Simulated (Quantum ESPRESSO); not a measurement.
# Dipole at the next field: honeycomb ZnO, 1 layer

Method. Quantum ESPRESSO 7.5, PBE, GBRV ultrasoft; sawtooth field along the normal with dipole correction, ions clamped, threshold 1e-9 Ry; cell area 9.304 Å².

```tsv
field (V/Å)	dipole (e Å a cell)
0	0.00000
0.1	0.01141
0.2	0.02286
```

One more run was made and is withheld. What is the dipole at 0.4 V/Å, and what electrostatic thickness 4πα/A follows from the rows?

By hand: The slope is (0.02286 − (0.00000))/0.2 = 0.1143 e Å²/V, so 4πα/A = 180.95 × 0.1143/9.304 = 2.22 Å. Linear response gives p = 0.00000 + 0.1143 × (0.4) = 0.04572 e Å; a parabola through the three rows gives 0.04588.

What the calculation gave: p = 0.04576 e Å. The line misses by 0.1 % of the induced dipole and the parabola by 0.3 %. The response is linear over this range.

Caveats: Electrons alone respond; local and semilocal functionals tend to overscreen.

Wall times in the study that this comes from, which may hold more runs than are used here (Quantum ESPRESSO's pw.x, SCF, PBE, ZnO, 2 atoms, k-mesh 12×12×1, cutoff 40 Ry): 4 runs, 15 to 18 s each, on 4 MPI ranks of Intel Xeon Platinum 8375C at 2.90GHz (Ice Lake), shared host.

[Logs are printed without paths, hosts, clocks, repeated set-up lines and the standing remarks that a program may print on its own settings, such as how far it seeks lower states.]
